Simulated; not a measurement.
# W (Im-3m, 1 atom in the cell): converging a phonon calculation, part 2 of 3

How do the frequencies of W (Im-3m, 1 atom in the cell) move with q mesh, k mesh and cutoff?

DFT PBEsol, scalar-relativistic, plane waves, PAW.

So far, highest frequency on the path or at a solved wavevector (cm⁻¹): step 3 (response at finite wavevector) 225; step 4 (q mesh 2×2×2) 225. The relaxed cell has a = 3.154 Å (conventional setting).

## (8) Another k mesh, k-mesh 6×6×6, q mesh 2×2×2

The k mesh is changed to 6×6×6 on a small fixed q mesh, to find the coarsest that serves.

File input.yaml:

```yaml
crystal:
  lattice:
    - [-1.5770965783, 1.5770965783, 1.5770965783]
    - [1.5770965783, -1.5770965783, 1.5770965783]
    - [1.5770965783, 1.5770965783, -1.5770965783]
  atoms:
    - { symbol: W, position: [0.0, 0.0, 0.0] }
kpoints:
  mp_grid: { grid: [6, 6, 6] }
hamiltonian:
  xc: pbesol
scf:
  occupations: { method: methfessel_paxton, width: 0.2 }
output:
  eigenvalues: true
phonons:
  method: dfpt
  qmesh: [2, 2, 2]
  temperatures: { t_max: 1000, t_step: 50 }
  qpath:
    path:
      - [[0.0, 0.0, 0.0], [0.5, -0.5, 0.5], [0.0, 0.0, 0.5], [0.0, 0.0, 0.0], [0.25, 0.25, 0.25], [0.5, -0.5, 0.5]]
      - [[0.25, 0.25, 0.25], [0.0, 0.0, 0.5]]
    npoints: 10
```

Command:

```
dft run input.yaml --threads 4 --pin off --max-ram 7168MiB --backend cpu --events-out ev --progress --plain --runs-dir out
```

Numbers of over 12 decimals in the logs are rounded to 6 here.

The program printed:

```text
[...]
Crystal: 1 atoms, lattice volume = 15.690 Å³
Basis set: ecut = 420 eV, 321 PW (Γ), exchange–correlation on 40×40×40 points (8 copies of the dense FFT grid, shifted against one another)
Bands: 11, of which v1, the nominal top of the filled ones, is band 7 counted from 1 (6 counted from 0)
Symmetry: 48 space group operations
k-points: 16 of 216
[...]
SCF iter   1: F=—  HF=-10256.616721 eV  |F-HF|=—  |Δ(HF+E_count)|=         —  Δρ=3.80e-3  dr2=1.43e-3  ethr=1.77e-3  ⟨swp⟩=5.0  Hψ=938  notcnv=0
[...]
SCF iter   8: F=-10256.616143 eV  HF=-10256.616143 eV  |F-HF|=3.64e-12  |Δ(HF+E_count)|=  2.73e-11  S|Δr|=    0.00e0  Δρ=4.11e-8  dr2=2.15e-13  ethr=1.00e-12  ⟨swp⟩=6.1  Hψ=697  notcnv=0
SCF 1 converged in 8 iterations: F = -10256.616143 eV  dr2 = 2.15e-13
[...]
SCF converged after 8 iterations
[...]
Free energy (F): -10256.616143 eV
[...]
Internal energy: -10256.618434 eV  (E = F + TS)
E sigma→0 (E₀):  -10256.616716 eV
Entropy (-TS):   0.002291 eV (2.291 meV/atom)
Fermi energy:    22.914817 eV
Step filling:    the computed levels leave a gap of 0.2725 eV = 1.4 smearing widths at the electron count; against every level under it full and every level over it empty, smearing changes F+E_penalty+E_count by +2.665 meV and its σ→0 estimate by +2.092 meV
[...]
--- Band table (eV; the first three rows and the last of 16) ---
  k-point 0: bands = [... 3 lower, -14.8847, 13.0128, 21.4764, 21.4764, 21.4764, 24.9821, 24.9821, 37.2541]
  k-point 1: bands = [... 3 lower, -14.8867, 14.2756, 20.7605, 21.1663, 22.7737, 24.2773, 25.0345, 38.0115]
  k-point 2: bands = [... 3 lower, -14.8908, 16.2499, 19.5966, 21.2514, 24.7464, 25.4526, 26.2013, 36.0269]
  k-point 15: bands = [... 3 lower, -15.8239, 16.7826, 16.7826, 27.9897, 27.9897, 27.9897, 31.0488, 31.0488]
[...]
ASR residual: 4.248e-5 → 0.000e0 eV/Å²; symmetrization residual: 3.411e-13 eV/Å²
  ASR residual per site (eV/Å²): 4.25e-5
  Γ frequencies (cm⁻¹): 0.00 0.00 0.00
--- Phonons (arbitrary-q DFPT): 3 irreducible q on the 2×2×2 mesh ---
[...]
interpolated dispersion: 62 rows × 3 modes
[...]
```

The job ended after 1.6 s (4 threads of Arm Neoverse V1, shared host; peak memory 0.33 GiB).

The run finished; it serves as a test, and its numbers are not taken as the result.

## (9) Another k mesh, k-mesh 10×10×10, q mesh 2×2×2

The k mesh is changed to 10×10×10 on a small fixed q mesh, to find the coarsest that serves.

Edit input.yaml of step 8 so:

```diff
@@ -8,3 +8,3 @@
 kpoints:
-  mp_grid: { grid: [6, 6, 6] }
+  mp_grid: { grid: [10, 10, 10] }
 hamiltonian:
```

The program printed:

```text
[...]
Crystal: 1 atoms, lattice volume = 15.690 Å³
Basis set: ecut = 420 eV, 321 PW (Γ), exchange–correlation on 40×40×40 points (8 copies of the dense FFT grid, shifted against one another)
Bands: 11, of which v1, the nominal top of the filled ones, is band 7 counted from 1 (6 counted from 0)
Symmetry: 48 space group operations
k-points: 47 of 1000
[...]
SCF iter   1: F=—  HF=-10256.559222 eV  |F-HF|=—  |Δ(HF+E_count)|=         —  Δρ=3.38e-3  dr2=6.90e-4  ethr=1.77e-3  ⟨swp⟩=5.0  Hψ=2734  notcnv=0
[...]
SCF iter   8: F=-10256.558798 eV  HF=-10256.558798 eV  |F-HF|=5.46e-12  |Δ(HF+E_count)|=  2.00e-11  S|Δr|=    0.00e0  Δρ=2.73e-8  dr2=1.05e-13  ethr=1.00e-12  ⟨swp⟩=6.1  Hψ=2070  notcnv=0
SCF 1 converged in 8 iterations: F = -10256.558798 eV  dr2 = 1.05e-13
[...]
SCF converged after 8 iterations
[...]
Free energy (F): -10256.558798 eV
[...]
Internal energy: -10256.558934 eV  (E = F + TS)
E sigma→0 (E₀):  -10256.558832 eV
Entropy (-TS):   0.000136 eV (0.136 meV/atom)
Fermi energy:    22.843616 eV
[...]
--- Band table (eV; the first three rows and the last of 47) ---
  k-point 0: bands = [... 3 lower, -14.9501, 13.0131, 21.4376, 21.4376, 21.4376, 24.9527, 24.9527, 37.2589]
  k-point 1: bands = [... 3 lower, -14.9508, 13.4958, 21.1512, 21.3566, 21.9118, 24.5468, 24.9616, 37.6436]
  k-point 2: bands = [... 3 lower, -14.9527, 14.7451, 20.4800, 20.9816, 23.2816, 24.2199, 25.0495, 37.9943]
  k-point 46: bands = [... 3 lower, -15.8867, 16.7724, 16.7724, 27.9391, 27.9391, 27.9391, 31.0402, 31.0402]
[...]
ASR residual: 2.733e-5 → 0.000e0 eV/Å²; symmetrization residual: 9.474e-13 eV/Å²
  ASR residual per site (eV/Å²): 2.73e-5
  Γ frequencies (cm⁻¹): 0.00 0.00 0.00
--- Phonons (arbitrary-q DFPT): 3 irreducible q on the 2×2×2 mesh ---
[...]
interpolated dispersion: 62 rows × 3 modes
[...]
```

The job ended after 3.6 s (4 threads; peak memory 0.4 GiB).

The run finished; it serves as a test, and its numbers are not taken as the result.

## (10) Another k mesh, k-mesh 16×16×16, q mesh 2×2×2

The k mesh is changed to 16×16×16 on a small fixed q mesh, to find the coarsest that serves.

Edit input.yaml of step 9 so:

```diff
@@ -8,3 +8,3 @@
 kpoints:
-  mp_grid: { grid: [10, 10, 10] }
+  mp_grid: { grid: [16, 16, 16] }
 hamiltonian:
```

The program printed:

```text
[...]
Crystal: 1 atoms, lattice volume = 15.690 Å³
Basis set: ecut = 420 eV, 321 PW (Γ), exchange–correlation on 40×40×40 points (8 copies of the dense FFT grid, shifted against one another)
Bands: 11, of which v1, the nominal top of the filled ones, is band 7 counted from 1 (6 counted from 0)
Symmetry: 48 space group operations
k-points: 145 of 4096
[...]
k-point 144: bands = [... 3 lower, -15.8644, 16.7753, 16.7753, 27.9579, 27.9579, 27.9579, 31.0437, 31.0437]
[...]
ASR residual: 2.343e-4 → 0.000e0 eV/Å²; symmetrization residual: 9.095e-13 eV/Å²
  ASR residual per site (eV/Å²): 2.34e-4
  Γ frequencies (cm⁻¹): 0.00 0.00 0.00
--- Phonons (arbitrary-q DFPT): 3 irreducible q on the 2×2×2 mesh ---
[...]
interpolated dispersion: 62 rows × 3 modes
[...]
[key lines of the parts left out:]
SCF converged after 7 iterations
Free energy (F): -10256.569815 eV
Fermi energy:    22.757075 eV
```

Elapsed: 12 s, on 4 threads; peak memory 0.71 GiB.

Against step 4 (now k-mesh 16×16×16), the lowest mode on the q mesh (acoustic modes at Γ apart) goes from 140 cm⁻¹ to 136 cm⁻¹ and the mean frequency goes from 162 cm⁻¹ to 159 cm⁻¹.

## (11) Another k mesh, q mesh 2×2×2

The k mesh is changed to 20×20×20 on a small fixed q mesh, to find the coarsest that serves.

Edit input.yaml of step 10 so:

```diff
@@ -8,3 +8,3 @@
 kpoints:
-  mp_grid: { grid: [16, 16, 16] }
+  mp_grid: { grid: [20, 20, 20] }
 hamiltonian:
```

The program printed:

```text
[...]
Crystal: 1 atoms, lattice volume = 15.690 Å³
Basis set: ecut = 420 eV, 321 PW (Γ), exchange–correlation on 40×40×40 points (8 copies of the dense FFT grid, shifted against one another)
Bands: 11, of which v1, the nominal top of the filled ones, is band 7 counted from 1 (6 counted from 0)
Symmetry: 48 space group operations
k-points: 256 of 8000
[...]
k-point 255: bands = [... 3 lower, -15.8761, 16.7733, 16.7733, 27.9487, 27.9487, 27.9487, 31.0422, 31.0422]
[...]
ASR residual: 8.554e-5 → 0.000e0 eV/Å²; symmetrization residual: 7.579e-14 eV/Å²
  ASR residual per site (eV/Å²): 8.55e-5
  Γ frequencies (cm⁻¹): 0.00 0.00 0.00
--- Phonons (arbitrary-q DFPT): 3 irreducible q on the 2×2×2 mesh ---
[...]
interpolated dispersion: 62 rows × 3 modes
[...]
[key lines of the parts left out:]
SCF converged after 8 iterations
Free energy (F): -10256.569619 eV
Fermi energy:    22.764702 eV
```

It took 21 s on 4 threads; peak memory 1.1 GiB; 78 s of CPU time.

Against step 10 (now k-mesh 20×20×20), the lowest mode on the q mesh (acoustic modes at Γ apart) goes from 136 cm⁻¹ to 140 cm⁻¹ and the mean frequency goes from 159 cm⁻¹ to 162 cm⁻¹.

## (12) Another k mesh, k-mesh 30×30×30, q mesh 2×2×2

The k mesh is changed to 30×30×30 on a small fixed q mesh, to find the coarsest that serves.

Edit input.yaml of step 11 so:

```diff
@@ -8,3 +8,3 @@
 kpoints:
-  mp_grid: { grid: [20, 20, 20] }
+  mp_grid: { grid: [30, 30, 30] }
 hamiltonian:
```

The program printed:

```text
[...]
Crystal: 1 atoms, lattice volume = 15.690 Å³
Basis set: ecut = 420 eV, 321 PW (Γ), exchange–correlation on 40×40×40 points (8 copies of the dense FFT grid, shifted against one another)
Bands: 11, of which v1, the nominal top of the filled ones, is band 7 counted from 1 (6 counted from 0)
Symmetry: 48 space group operations
k-points: 752 of 27000
[...]
k-point 751: bands = [... 3 lower, -15.8709, 16.7740, 16.7740, 27.9531, 27.9531, 27.9531, 31.0430, 31.0430]
[...]
ASR residual: 1.878e-5 → 0.000e0 eV/Å²; symmetrization residual: 3.500e-13 eV/Å²
  ASR residual per site (eV/Å²): 1.88e-5
  Γ frequencies (cm⁻¹): 0.00 0.00 0.00
--- Phonons (arbitrary-q DFPT): 3 irreducible q on the 2×2×2 mesh ---
[...]
interpolated dispersion: 62 rows × 3 modes
[...]
[key lines of the parts left out:]
SCF converged after 8 iterations
Free energy (F): -10256.566976 eV
Fermi energy:    22.723253 eV
```

Elapsed: 68 s, on 4 threads; peak memory 2.9 GiB; 4.2 min of CPU time.

Frequencies (cm⁻¹) solved at each irreducible wavevector; negative means imaginary. Frequencies by wavevector, by row:

| q in reciprocal lattice units | star | mode 1 | mode 2 | mode 3 |
| --- | --- | --- | --- | --- |
| 0 0 0 | 1 | 0 | 0 | 0 |
| 0 0 -0.5 | 6 | 128 | 150.1 | 224.7 |
| -0.5 -0.5 -0.5 | 1 | 181.3 | 181.3 | 181.3 |

Against step 4 (now k-mesh 30×30×30), the highest frequency on the path or at a solved wavevector stays at 225 cm⁻¹, the lowest mode on the q mesh (acoustic modes at Γ apart) goes from 140 cm⁻¹ to 128 cm⁻¹ and the mean frequency goes from 162 cm⁻¹ to 158 cm⁻¹.

## (13) Comparing the runs

Times are for 4 threads of Arm Neoverse V1, shared host. Results by setting:

| no. | k-mesh | lowest mode on the q mesh (acoustic modes at Γ apart) (cm⁻¹) | highest frequency on the path or at a solved wavevector (cm⁻¹) | time | memory (GiB) |
| --- | --- | --- | --- | --- | --- |
| 1 | 16×16×16 | 135.5 | 223.4 | 12 s | 0.71 |
| 2 | 20×20×20 | 139.7 | 225.2 | 21 s | 1.1 |
| 3 | 30×30×30 | 128.0 | 224.7 | 68 s | 2.9 |

The phonon density of states has structure finer than the step of the table below, so its rows give means over 10 cm⁻¹, whole bins alone (the curve runs from 1 to 223 cm⁻¹). Peaks (cm⁻¹: height): 16×16×16 149.0: 0.0497, 207.0: 0.0427; 20×20×20 151.0: 0.0480, 209.0: 0.0456; 30×30×30 149.0: 0.0415, 207.0: 0.0433.

The runs together. The phonon density of states by wavenumber; means over each step; values in 1/cm⁻¹/cell:

| wavenumber (cm⁻¹) | 16×16×16 | 20×20×20 | 30×30×30 |
| --- | --- | --- | --- |
| 10 | 3.0e-5 | 2.9e-5 | 3.6e-5 |
| 20 | 1.7e-4 | 1.6e-4 | 1.9e-4 |
| 30 | 4.2e-4 | 4.0e-4 | 4.6e-4 |
| 40 | 7.7e-4 | 7.3e-4 | 8.4e-4 |
| 50 | 0.00125 | 0.00118 | 0.00137 |
| 60 | 0.00187 | 0.00178 | 0.00205 |
| 70 | 0.00269 | 0.00254 | 0.00294 |
| 80 | 0.00373 | 0.00351 | 0.00408 |
| 90 | 0.00510 | 0.00478 | 0.00558 |
| 100 | 0.00691 | 0.00643 | 0.00759 |
| 110 | 0.00941 | 0.00869 | 0.0104 |
| 120 | 0.0131 | 0.0119 | 0.0149 |
| 130 | 0.0197 | 0.0172 | 0.0235 |
| 140 | 0.0326 | 0.0287 | 0.0319 |
| 150 | 0.0429 | 0.0431 | 0.0392 |
| 160 | 0.0312 | 0.0316 | 0.0299 |
| 170 | 0.0254 | 0.0256 | 0.0239 |
| 180 | 0.0193 | 0.0221 | 0.0177 |
| 190 | 0.0164 | 0.0168 | 0.0144 |
| 200 | 0.0282 | 0.0244 | 0.0283 |
| 210 | 0.0298 | 0.0353 | 0.0304 |

The runs together, line C_V. C_V against temperature; values in J/mol-atom/K:

| temperature (K) | 16×16×16 | 20×20×20 | 30×30×30 |
| --- | --- | --- | --- |
| 0 | 0 | 0 | 0 |
| 50 | 6.21 | 5.98 | 6.36 |
| 100 | 16.3 | 16.1 | 16.4 |
| 150 | 20.5 | 20.4 | 20.5 |
| 200 | 22.3 | 22.2 | 22.3 |
| 250 | 23.2 | 23.1 | 23.2 |
| 300 | 23.7 | 23.7 | 23.7 |
| 350 | 24.0 | 24.0 | 24.0 |
| 400 | 24.2 | 24.2 | 24.2 |
| 450 | 24.4 | 24.4 | 24.4 |
| 500 | 24.5 | 24.5 | 24.5 |
| 550 | 24.6 | 24.6 | 24.6 |
| 600 | 24.6 | 24.6 | 24.6 |
| 650 | 24.7 | 24.7 | 24.7 |
| 700 | 24.7 | 24.7 | 24.7 |
| 750 | 24.7 | 24.7 | 24.7 |
| 800 | 24.8 | 24.8 | 24.8 |
| 850 | 24.8 | 24.8 | 24.8 |
| 900 | 24.8 | 24.8 | 24.8 |
| 950 | 24.8 | 24.8 | 24.8 |
| 1000 | 24.8 | 24.8 | 24.8 |

## (14) Another cutoff, cutoff 170 eV, q mesh 2×2×2

The cutoff is set to 170 eV on a small fixed q mesh.

Edit input.yaml of step 12 so:

```diff
@@ -8,3 +8,3 @@
 kpoints:
-  mp_grid: { grid: [30, 30, 30] }
+  mp_grid: { grid: [20, 20, 20] }
 hamiltonian:
@@ -24 +24,3 @@
     npoints: 10
+basis:
+  ecutwfc: 170
```

The program printed:

```text
Warning: basis.ecutwfc = 170 eV is below the records' recommended 420 eV, and the density's cutoff is lower with it unless basis.ecutrho_ratio is high enough to keep the records' density cutoff: compare with a run at a higher cutoff
[...]
Crystal: 1 atoms, lattice volume = 15.690 Å³
Basis set: ecut = 170 eV, 79 PW (Γ), exchange–correlation on 24×24×24 points (8 copies of the dense FFT grid, shifted against one another)
Bands: 11, of which v1, the nominal top of the filled ones, is band 7 counted from 1 (6 counted from 0)
Symmetry: 48 space group operations
k-points: 256 of 8000
[...]
SCF iter   1: F=—  HF=-10246.831433 eV  |F-HF|=—  |Δ(HF+E_count)|=         —  Δρ=1.41e-1  dr2=1.57e0  ethr=1.77e-3  ⟨swp⟩=4.0  Hψ=13331  notcnv=0
[...]
SCF iter   7: F=-10245.953706 eV  HF=-10245.953706 eV  |F-HF|=1.09e-11  |Δ(HF+E_count)|=  5.20e-10  S|Δr|=    0.00e0  Δρ=9.82e-8  dr2=5.97e-13  ethr=1.00e-12  ⟨swp⟩=3.4  Hψ=11525  notcnv=0
SCF 1 converged in 7 iterations: F = -10245.953706 eV  dr2 = 5.97e-13
[...]
SCF converged after 7 iterations
[...]
Free energy (F): -10245.953706 eV
[...]
Internal energy: -10245.954772 eV  (E = F + TS)
E sigma→0 (E₀):  -10245.953973 eV
Entropy (-TS):   0.001066 eV (1.066 meV/atom)
Fermi energy:    22.998422 eV
[...]
--- Band table (eV; the first three rows and the last of 256) ---
  k-point 0: bands = [... 3 lower, -15.8111, 13.0967, 21.8267, 21.8267, 21.8267, 24.7528, 24.7528, 37.5323]
  k-point 1: bands = [... 3 lower, -15.8078, 13.2253, 21.7527, 21.8057, 21.9454, 24.6425, 24.7590, 37.6339]
  k-point 2: bands = [... 3 lower, -15.7977, 13.5940, 21.5454, 21.6502, 22.1094, 24.3938, 24.7818, 37.9017]
  k-point 255: bands = [... 3 lower, -17.0292, 16.8236, 16.8236, 27.7847, 27.7847, 27.7847, 31.6454, 31.6454]
[...]
ASR residual: 3.692e-5 → 0.000e0 eV/Å²; symmetrization residual: 1.100e-14 eV/Å²
  ASR residual per site (eV/Å²): 3.69e-5
  Γ frequencies (cm⁻¹): 0.00 0.00 0.00
--- Phonons (arbitrary-q DFPT): 3 irreducible q on the 2×2×2 mesh ---
[...]
interpolated dispersion: 62 rows × 3 modes
[...]
```

Elapsed: 9.9 s, on 4 threads; peak memory 0.79 GiB; 34 s of CPU time.

The run finished; it serves as a test, and its numbers are not taken as the result.

## (15) Another cutoff, cutoff 230 eV, q mesh 2×2×2

The cutoff is set to 230 eV on a small fixed q mesh.

Edit input.yaml of step 14 so:

```diff
@@ -25,2 +25,2 @@
 basis:
-  ecutwfc: 170
+  ecutwfc: 230
```

The program printed:

```text
[...]
Crystal: 1 atoms, lattice volume = 15.690 Å³
Basis set: ecut = 230 eV, 135 PW (Γ), exchange–correlation on 30×30×30 points (8 copies of the dense FFT grid, shifted against one another)
Bands: 11, of which v1, the nominal top of the filled ones, is band 7 counted from 1 (6 counted from 0)
Symmetry: 48 space group operations
k-points: 256 of 8000
[...]
SCF iter   1: F=—  HF=-10255.400816 eV  |F-HF|=—  |Δ(HF+E_count)|=         —  Δρ=3.40e-2  dr2=6.68e-2  ethr=1.77e-3  ⟨swp⟩=4.9  Hψ=14635  notcnv=0
[...]
SCF iter   7: F=-10255.366922 eV  HF=-10255.366922 eV  |F-HF|=1.82e-12  |Δ(HF+E_count)|=  5.46e-12  S|Δr|=    0.00e0  Δρ=1.60e-8  dr2=3.29e-14  ethr=1.00e-12  ⟨swp⟩=4.8  Hψ=9741  notcnv=0
SCF 1 converged in 7 iterations: F = -10255.366922 eV  dr2 = 3.29e-14
[...]
SCF converged after 7 iterations
[...]
Free energy (F): -10255.366922 eV
[...]
Internal energy: -10255.368178 eV  (E = F + TS)
E sigma→0 (E₀):  -10255.367236 eV
Entropy (-TS):   0.001256 eV (1.256 meV/atom)
Fermi energy:    22.839828 eV
[...]
--- Band table (eV; the first three rows and the last of 256) ---
  k-point 0: bands = [... 3 lower, -15.1653, 13.0357, 21.4126, 21.4126, 21.4126, 24.9888, 24.9888, 37.3018]
  k-point 1: bands = [... 3 lower, -15.1633, 13.1601, 21.3384, 21.3980, 21.5316, 24.8660, 24.9917, 37.4084]
  k-point 2: bands = [... 3 lower, -15.1573, 13.5222, 21.1303, 21.3357, 21.8854, 24.5850, 25.0051, 37.6901]
  k-point 255: bands = [... 3 lower, -16.0496, 16.8157, 16.8157, 27.9903, 27.9903, 27.9903, 31.2221, 31.2221]
[...]
ASR residual: 7.459e-6 → 0.000e0 eV/Å²; symmetrization residual: 1.705e-13 eV/Å²
  ASR residual per site (eV/Å²): 7.46e-6
  Γ frequencies (cm⁻¹): 0.00 0.00 0.00
--- Phonons (arbitrary-q DFPT): 3 irreducible q on the 2×2×2 mesh ---
[...]
interpolated dispersion: 62 rows × 3 modes
[...]
```

Run time: 12 s. Hardware: 4 threads; peak memory 0.82 GiB; 43 s of CPU time.

The run finished; it serves as a test, and its numbers are not taken as the result.

(Continued in part 3 of 3.)

[Logs are printed without paths, hosts, clocks, repeated set-up lines and the standing remarks that a program may print on its own settings, such as how far it seeks lower states.]

[Hosts, paths, dates, database ids (printed as entryN), source tags and the programs' standing remarks are cut or masked in the printed files.]
